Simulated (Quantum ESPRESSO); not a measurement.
# Core-hole calculation of the Gd L₃ edge in GdAl (Pm-3m), part 2 of 3

Aim: the near-edge shape at the Gd L₃ edge of GdAl (Pm-3m), and what the core hole does to it.

Quantum ESPRESSO 7.5; X-ray absorption near-edge structure, plane-wave PAW LDA, one-electron final states by a Lanczos continued fraction.

So far. Step 2 (Ground state of the crystal): On this mesh the highest filled and lowest empty levels lie 0.33 eV apart, but the smearing tails reach them, so the set-up went on as for a metal, with the excited electron kept in a neutral cell. Step 3 (Spectrum without a core hole, Gd atom 1): Main maxima below 30 eV (height): 6.2 eV (1.44). At an L edge the dipole rule selects empty d (and weakly s) states on the absorber, and the strong line at the onset measures the empty part of its d band.

**5. The atom with a core hole**

Level of this step: all-electron atom with a core hole and its PAW potential, LDA, scalar-relativistic (Quantum ESPRESSO).

The frozen core must hold the hole, so the absorber gets a data set of its own.

Contents of Gd.lda-spdn-kjpaw-2pch.ld1.in:

```
&input
   title='Gd', zed=64., rel=1, iswitch=3, dft='PZ',
   config='1s2 2s2 2p5 3s2 3p6 3d10 4s2 4p6 4d10 5s2 5p6 4f7.0 5d2 6s1.5 6p0.5'
/
&inputp
   file_pseudopw='Gd.lda-spdn-kjpaw-2pch.UPF', author='',
   lpaw=.true.,
   pseudotype=3,
   lloc=-1,
   rcloc=2.0,
   which_augfun='PSQ',
   rmatch_augfun_nc=.true.,
   nlcc=.true.,
   new_core_ps=.true.,
   rcore=1.1,
   tm=.true.,
   zval=12,
   lgipaw_reconstruction=.true., use_paw_as_gipaw=.true.
/
6
5S  1  0  2.00  0.00  1.30  1.70  0.0
6S  2  0  1.50  0.00  1.30  1.70  0.0
5P  2  1  6.00  0.00  1.30  1.80  0.0
6P  3  1  0.50  0.00  1.30  1.80  0.0
5D  3  2  2.00  0.00  1.30  2.00  0.0
5D  3  2  0.00  2.00  1.30  2.00  0.0
```

Command:

```sh
> ld1.x < Gd.lda-spdn-kjpaw-2pch.ld1.in > Gd.lda-spdn-kjpaw-2pch.ld1.out
```

What it wrote:

```text
     [... banner and references ...]
PAW data will be used for GIPAW calculation
     --------------------------- All-electron run ----------------------------

     Gd
     scalar relativistic calculation

     atomic number is 64.00
     dft =PZ   lsd =0 sic =0 latt =0  beta=0.20 tr2=1.0E-14
     Exchange-correlation= PZ
                           (   1   1   0   0   0   0   0)
     mesh =1263 r(mesh) = 101.10069 a.u. xmin = -7.00 dx = 0.01250
     1 Ry =  13.60569312 eV, c = 137.03599908

     n l     nl                  e(Ry)          e(Ha)          e(eV)
     1 0     1S 1( 2.00)     -3699.5807     -1849.7904    -50335.3600
     2 0     2S 1( 2.00)      -619.8006      -309.9003     -8432.8173
     2 1     2P 1( 5.00)      -554.4175      -277.2087     -7543.2340
[...]
3 2     3D 1(10.00)       -91.5392       -45.7696     -1245.4549
[...]
4 2     4D 1(10.00)       -11.9612        -5.9806      -162.7407
[...]
final scf error:  4.1E-15 reached in  30 iterations

     Etot =  -21980.425564 Ry,  -10990.212782 Ha, -299058.924933 eV

     Ekin =   23614.311191 Ry,   11807.155595 Ha,  321289.071370 eV
     Encl =  -53608.356126 Ry,  -26804.178063 Ha, -729378.842285 eV
     Eh   =    8481.044819 Ry,    4240.522409 Ha,  115390.493165 eV
     Exc  =    -467.425447 Ry,    -233.712723 Ha,   -6359.647183 eV

     normalization and overlap integrals

     s(1S/1S) =  1.000000  <r> =   0.0219  <r2> =    0.0007  r(max) =   0.0140
     s(1S/2S) = -0.023030
     s(1S/3S) = -0.010030
     s(1S/4S) = -0.004855
[...]
s(2S/2S) =  1.000000  <r> =   0.0929  <r2> =    0.0102  r(max) =   0.0784
[...]
normalization and overlap integrals

[...]
s(3D/3D) =  1.000000  <r> =   0.2169  <r2> =    0.0553  r(max) =   0.1766
     s(3D/4D) = -0.001297
     s(3D/5D) = -0.000301
[...]
s(4S/6S) = -0.000177
[...]
s(4P/6P) = -0.000109
     s(4D/4D) =  1.000000  <r> =   0.6185  <r2> =    0.4434  r(max) =   0.5440
     s(4D/5D) = -0.000223
     s(5S/5S) =  1.000000  <r> =   1.2967  <r2> =    1.8907  r(max) =   1.1660
     s(5S/6S) = -0.000096
     s(5P/5P) =  1.000000  <r> =   1.5040  <r2> =    2.5680  r(max) =   1.3213
     s(5P/6P) = -0.000055
     s(4F/4F) =  1.000000  <r> =   0.7861  <r2> =    0.7891  r(max) =   0.5372
     s(5D/5D) =  1.000000  <r> =   2.4637  <r2> =    7.3611  r(max) =   1.8060
     s(6S/6S) =  1.000000  <r> =   3.7462  <r2> =   15.9497  r(max) =   3.1696
     s(6P/6P) =  1.000000  <r> =   5.2286  <r2> =   31.5136  r(max) =   4.2786

     ------------------------ End of All-electron run ------------------------

     ---------------------- Testing the pseudopotential ----------------------

     Gd
     scalar relativistic calculation

     atomic number is 64.00   valence charge is 12.00
     dft = SLA  PZ   NOGX NOGC   lsd =0 sic =0 latt =0  beta=0.20 tr2=1.0E-14
     mesh =1263 r(mesh) = 101.10069 xmin = -7.00 dx = 0.01250

     n l     nl             e AE (Ry)        e PS (Ry)    De AE-PS (Ry)
[...]
3 1     6P   1( 0.50)       -0.13165       -0.13164       -0.00000
     3 2     5D   1( 2.00)       -0.31850       -0.31849       -0.00001

     eps = 1.4E-16  iter =  6

     Etot =  -21980.425564 Ry,  -10990.212782 Ha, -299058.924933 eV
     Etotps =  -539.354222 Ry,    -269.677111 Ha,   -7338.288034 eV

     Ekin =     162.871379 Ry,      81.435690 Ha,    2215.978008 eV
     Encl =    -302.460082 Ry,    -151.230041 Ha,   -4115.179055 eV
     Ehrt =      67.660071 Ry,      33.830035 Ha,     920.562162 eV
     Ecxc =    -467.425591 Ry,    -233.712796 Ha,   -6359.649149 eV
     (Ecc =     -46.147202 Ry,     -23.073601 Ha,    -627.864670 eV)

     ---------------------- End of pseudopotential test ----------------------
```

The job ended after 0.99 s (1 MPI rank of Intel Xeon 6975P-C (Granite Rapids), shared host; peak memory 0.13 GiB).

**6. Supercell with XCH, Gd atom 1**

The holes are 6.3 Å apart. The excited electron is kept in the cell, where it fills the lowest empty states and screens the hole.

Contents of scf.in:

```
&control
   calculation='scf', prefix='x', pseudo_dir='../pp', outdir='tmp', tprnfor=.true.
/
&system
   ibrav=0, nat=8, ntyp=3, nbnd=35
   ecutwfc=40, ecutrho=260
   occupations='smearing', smearing='mv', degauss=0.015
/
&electrons
   conv_thr=8.0e-08, electron_maxstep=120
   mixing_beta=0.5
/
ATOMIC_SPECIES
Gd0 1.0 Gd.lda-spdn-kjpaw-2pch.UPF
Gd 1.0 Gd.lda-spdn-kjpaw.UPF
Al 1.0 Al.lda-nl-kjpaw.UPF
CELL_PARAMETERS angstrom
  3.62796413 3.62796413 3.62796413
  -3.62796413 3.62796413 -3.62796413
  -3.62796413 -3.62796413 3.62796413
ATOMIC_POSITIONS crystal
Gd0  0.00000000 0.00000000 0.00000000
Gd   0.00000000 0.50000000 0.50000000
Gd   0.50000000 0.00000000 0.50000000
Gd   0.50000000 0.50000000 0.00000000
Al   0.50000000 0.00000000 0.00000000
Al   0.50000000 0.50000000 0.50000000
Al   0.00000000 0.00000000 0.50000000
Al   0.00000000 0.50000000 0.00000000
K_POINTS automatic
5 5 5 0 0 0
```

Command:

```sh
> OMP_NUM_THREADS=1 mpirun --oversubscribe --bind-to none -np 4 pw.x -nk 4 -in scf.in > scf.out
```

What it wrote:

```text
     [... banner and references ...]
[banner, memory and clock lines left out]
using ibrav=0 with symmetry is DISCOURAGED, use correct ibrav instead

     G-vector sticks info

     bravais-lattice index     =            0
     lattice parameter (alat)  =      11.8747  a.u.
     unit-cell volume          =    1288.9781 (a.u.)^3
     number of atoms/cell      =            8
     number of atomic types    =            3
     number of electrons       =        57.00
     number of Kohn-Sham states=           35
     kinetic-energy cutoff     =      40.0000  Ry
     charge density cutoff     =     260.0000  Ry
     scf convergence threshold =      8.0E-08
     mixing beta               =       0.5000
     number of iterations used =            8  plain     mixing
     Exchange-correlation= SLA  PZ   NOGX NOGC
                           (   1   1   0   0   0   0   0)

     celldm(1)=  11.874695  celldm(2)=   0.000000  celldm(3)=   0.000000
     celldm(4)=   0.000000  celldm(5)=   0.000000  celldm(6)=   0.000000

     crystal axes: (cart. coord. in units of alat)
               a(1) = (   0.577350   0.577350   0.577350 )
               a(2) = (  -0.577350   0.577350  -0.577350 )
               a(3) = (  -0.577350  -0.577350   0.577350 )

     reciprocal axes: (cart. coord. in units 2 pi/alat)
               b(1) = ( -0.000000  0.866025  0.866025 )
               b(2) = ( -0.866025  0.866025  0.000000 )
               b(3) = ( -0.866025 -0.000000  0.866025 )

     PseudoPot. #1 for Gd:     Pseudo is Projector augmented-wave + core cor, Zval = 12.0

     PseudoPot. #2 for Gd:     Pseudo is Projector augmented-wave + core cor, Zval = 11.0

[...]
total energy              =   -2316.37244138 Ry
     estimated scf accuracy    <       0.00000027 Ry

     iteration # 10     ecut=    40.00 Ry     beta= 0.50
     Davidson diagonalization with overlap
     ethr =  4.72E-10,  avg # of iterations =  2.0

     End of self-consistent calculation

          k =-0.0000 0.0000 0.0000 (  5473 PWs)   bands (ev):

   -38.8040 -34.4488 -34.4164 -34.4164 -15.4814 -15.4814 -15.4814 -12.3289
   -12.3289 -12.3289 -12.0925 -12.0925 -12.0925 -11.9283 -11.9283 -11.9283
     2.0238   4.6417   4.6417   4.6417   8.4819   8.4819   8.6306   8.6306
     8.6306   8.7112   8.7669   8.7669   8.7669   8.8271   8.8271  10.9639
    10.9639  10.9640  11.6736

     [... bands of 9 further k-points ...]

     the Fermi energy is     9.7463 ev

!    total energy              =   -2316.37244135 Ry
     total all-electron energy =    -91499.228856 Ry
     estimated scf accuracy    <       0.00000005 Ry
     smearing contrib. (-TS)   =      -0.00081152 Ry
     internal energy E=F+TS    =   -2316.37162983 Ry

     The total energy is F=E-TS. E is the sum of the following terms:
     one-electron contribution =     -58.04548033 Ry
     hartree contribution      =      53.36942411 Ry
     xc contribution           =    -258.71386401 Ry
     ewald contribution        =    -256.15428587 Ry
     one-center paw contrib.   =   -1796.82742374 Ry

     convergence has been achieved in  10 iterations

     Forces acting on atoms (cartesian axes, Ry/au):

     atom    1 type  1   force =     0.00000000   -0.00000000   -0.00000000
     atom    2 type  2   force =    -0.00000000    0.00000000    0.00000000
     atom    3 type  2   force =    -0.00000000   -0.00000000    0.00000000
[...]
atom    7 type  3   force =    -0.00000000    0.00000000   -0.00000000
     atom    8 type  3   force =    -0.00000000    0.00000000    0.00000000

     Total force =     0.000000     Total SCF correction =     0.000000

     XML data file, charge density, pseudopotentials, collected wavefunctions
```

It took 14 s on 4 MPI ranks; peak memory 0.2 GiB.

Energy with the hole: -1244910.429 eV, cores included.

**7. Spectrum with XCH, Gd atom 1**

The Lanczos recursion gives the spectrum without computing empty bands; each polarisation needs a run of its own on the full k mesh. xe0 is set between filled and empty states, and states below it are cut, here at the Fermi level, which holds the excited electron. The file of filecore holds the core orbital, taken from the hole-free data set.

Contents of xspectra.in:

```
&input_xspectra
   calculation='xanes_dipole', edge='L3'
   prefix='x', outdir='tmp', xiabs=1, xe0=9.7463
   xonly_plot=.false., x_save_file='xanes.sav'
   xniter=3000, xcheck_conv=20, xerror=0.005
   xcoordcrys=.false., xepsilon(1)=1, xepsilon(2)=0, xepsilon(3)=0
/
&plot
   xnepoint=501, xemin=-10, xemax=70, terminator=.true., cut_occ_states=.true.
   xgamma=0.4
/
&pseudos
   filecore='../Gd.wfc'
/
&cut_occ
   cut_desmooth=0.1, cut_stepl=0.05, cut_stepu=0.05, cut_ierror=1e-5
/
5 5 5 0 0 0
```

Command:

```sh
> OMP_NUM_THREADS=1 mpirun --oversubscribe --bind-to none -np 4 xspectra.x -nk 4 -in xspectra.in > xspectra.out
```

What it wrote:

```text
     [... banner and references ...]
Reading input_file

     calculation: xanes_dipole

     xepsilon  [cartesian coordinates]:   1.000000   0.000000   0.000000

     xonly_plot: FALSE
        => complete calculation: Lanczos + spectrum plot

     filecore (core-wavefunction file): ../Gd.wfc

     main plot parameters:
        cut_occ_states: TRUE
        gamma_mode:  constant
        -> using xgamma [eV]:  0.40
        xemin [eV]: -10.00
        xemax [eV]:  70.00
        xnepoint:  501
        xe0 [eV]:   9.746300 (energy zero read in input file)

     WARNING: variable ef_r is obsolete

                      Reading SCF save directory: x.save

     tmp/x.save/

     Exchange-correlation= PZ
                           (   1   1   0   0   0   0   0)

     G-vector sticks info

                           Getting the Fermi energy

     From SCF save directory:
        ehomo [eV]:   10.1077 (highest occupied level)
        elumo [eV]:   10.1121 (lowest occupied level)
        ef    [eV]:   10.1077

     -> ef (in eV) will be written in x_save_file

                           Energy zero of the spectrum

     -> ef will NOT be used as energy zero of the spectrum
       (because xe0 read in input file)

     G-vector sticks info

     bravais-lattice index     =            0
     lattice parameter (alat)  =      11.8747  a.u.
     unit-cell volume          =    1288.9781 (a.u.)^3
     number of atoms/cell      =            8
     number of atomic types    =            3
     number of electrons       =        57.00
     number of Kohn-Sham states=           35
     kinetic-energy cutoff     =      40.0000  Ry
     charge density cutoff     =     260.0000  Ry
     Exchange-correlation= PZ
                           (   1   1   0   0   0   0   0)

     celldm(1)=  11.874695  celldm(2)=   0.000000  celldm(3)=   0.000000
     celldm(4)=   0.000000  celldm(5)=   0.000000  celldm(6)=   0.000000

     crystal axes: (cart. coord. in units of alat)
               a(1) = (   0.577350   0.577350   0.577350 )
               a(2) = (  -0.577350   0.577350  -0.577350 )
               a(3) = (  -0.577350  -0.577350   0.577350 )

     reciprocal axes: (cart. coord. in units 2 pi/alat)
               b(1) = ( -0.000000  0.866025  0.866025 )
               b(2) = ( -0.866025  0.866025  0.000000 )
               b(3) = ( -0.866025 -0.000000  0.866025 )

     PseudoPot. #1 for Gd:     Pseudo is Projector augmented-wave + core cor, Zval = 12.0

     PseudoPot. #2 for Gd:     Pseudo is Projector augmented-wave + core cor, Zval = 11.0

     PseudoPot. #3 for Al:     Pseudo is Projector augmented-wave + core cor, Zval =  3.0

     atomic species   valence    mass     pseudopotential
     Gd0              12.00     1.00000     Gd( 1.00)
     Gd               11.00     1.00000     Gd( 1.00)
     Al                3.00     1.00000     Al( 1.00)

     48 Sym. Ops., with inversion, found

   Cartesian axes

     site n.     atom                  positions (alat units)
         1        Gd0    tau(   1) = (   0.0000000   0.0000000   0.0000000  )
         2        Gd     tau(   2) = (  -0.5773503   0.0000000   0.0000000  )
         3        Gd     tau(   3) = (   0.0000000   0.0000000   0.5773503  )
         4        Gd     tau(   4) = (   0.0000000   0.5773503   0.0000000  )
         5        Al     tau(   5) = (   0.2886751   0.2886751   0.2886751  )
         6        Al     tau(   6) = (  -0.2886751   0.2886751   0.2886751  )
         7        Al     tau(   7) = (  -0.2886751  -0.2886751   0.2886751  )
         8        Al     tau(   8) = (  -0.2886751   0.2886751  -0.2886751  )

     number of k points=   125  Marzari-Vanderbilt smearing, width (Ry)=  0.0150

     Number of k-points >= 100: set verbosity='high' to print them.

     Dense  grid:    91575 G-vectors     FFT dimensions: (  64,  64,  64)

     Smooth grid:    43971 G-vectors     FFT dimensions: (  48,  48,  48)

     The potential is recalculated from file :
     tmp/x.save/charge-density

     Starting wfcs are   68 atomic wfcs
     Checking if some PAW data can be deallocated...

               Reading core wavefunction file for the absorbing atom

     ../Gd.wfc successfully read

                              Attributing the PAW radii
                     for the absorbing atom [units: Bohr radius]

        PAW proj 1: r_paw(l= 0)= 2.55  (1.5*r_cut)
        PAW proj 2: r_paw(l= 0)= 2.55  (1.5*r_cut)
        PAW proj 3: r_paw(l= 1)= 2.70  (1.5*r_cut)
        PAW proj 4: r_paw(l= 1)= 2.70  (1.5*r_cut)
        PAW proj 5: r_paw(l= 2)= 3.00  (1.5*r_cut)
        PAW proj 6: r_paw(l= 2)= 3.00  (1.5*r_cut)

        NB: The calculation will not necessary use all these r_paw values.
            - For a edge in the electric-dipole approximation,
              only the r_paw(l=1) values are used.
            - For a K edge in the electric-quadrupole approximation,
              only the r_paw(l=2) values are used.

            - For a L2 or L3 edge in the electric-quadrupole approximation,

              all projectors (s, p and d) are used.

                          Starting XANES calculation
                     in the electric dipole approximation
     Method of calculation based on the Lanczos recursion algorithm
        - STEP 1: Construction of a kpoint-dependent Lanczos basis,
          in which the Hamiltonian is tridiagonal (each 'iter'
          corresponds to the calculation of one more Lanczos vector)
        - STEP 2: Calculation of the cross-section as a continued fraction
          averaged over the k-points.

     ... Begin STEP 1 ...

        Radial transition matrix element(s) used in the calculation of the
        initial vector of the Lanczos basis (|tilde{phi}_abs> normalized)
l =  2    Radial matrix element proj. ( 1)=    0.00672281
l =  2    Radial matrix element proj. ( 2)=    0.01038660
l =  0    Radial matrix element proj. ( 1)=    0.00227138
l =  0    Radial matrix element proj. ( 2)=    0.00234704
NB: the    32 k-point are not all listed below because npool=  4

               Lanczos Number                 1  of            4

        |-------------------------------------------------------------
        ! k-point #     1:  (-0.0000,  0.0000,  0.0000),  0.0160,   1
        |-------------------------------------------------------------
        |   Norm of the initial Lanczos vector: 0.54290654E-02
        |   Estimated error at iter     20:   1.00517499
        |   Estimated error at iter     40:   0.44463501
        |   Estimated error at iter     60:   0.35320619
        |   Estimated error at iter     80:   0.27362538
        |   Estimated error at iter    100:   0.23707325
[...]
!   => CONVERGED at iter    260 with error=  0.00216985
        |-------------------------------------------------------------
        ! k-point #     2:  (-0.1732, -0.0000,  0.1732),  0.0160,   1
        |-------------------------------------------------------------
        |   Norm of the initial Lanczos vector: 0.54291128E-02
[...]
|   Estimated error at iter    480:   0.00976908
        |   Estimated error at iter    500:   0.00554355
        |   Estimated error at iter    520:   0.00709750
        !   => CONVERGED at iter    540 with error=  0.00446471
        |-------------------------------------------------------------
     [... 125 further k-points ...]
        ! k-point #    32:  (-0.3464,  0.3464,  0.3464),  0.0160,   1
        |-------------------------------------------------------------
        |   Norm of the initial Lanczos vector: 0.54291769E-02

     Results of STEP 1 successfully written in x_save_file
     x_save_file name:
     ->  xanes.sav
     x_save_file version:  2

     ... End STEP 1 ...

     ... Begin STEP 2 ...

     The spectrum is calculated using the following parameters:
        xe0 [eV]:    9.7463
        the occupied states are elimintate from the spectrum
        xemin [eV]: -10.00
        xemax [eV]:  70.00
        xnepoint:  501
        constant broadening parameter [eV]:    0.400
        Core level energy [eV]:  -7243.
         (from electron binding energy of neutral atoms in X-ray data booklet)

     Cross-section successfully written in xanes.dat

     ... End STEP 2 ...

                                END JOB XSpectra
```

Run time: 2.8 min. Hardware: 4 MPI ranks; peak memory 0.15 GiB; 11 min of CPU time.

(Continued in part 3 of 3.)

[Banner, clock and machine lines of the logs are left out without a mark of their own.]

[Logs are printed without paths, hosts, clocks, repeated set-up lines and the standing remarks that a program may print on its own settings, such as how far it seeks lower states.]

[Hosts, paths, dates, database ids (printed as entryN), source tags and the programs' standing remarks are cut or masked in the printed files.]

[Lists of maxima count a maximum above −3 eV only where it reaches 4 % of the highest in the window and stands out from its surroundings by 2 % of it (1.5 % where it reaches 55 %); shoulders and weaker maxima are passed over, and of the rest the first, up to two pre-edge ones and the few strongest are named.]
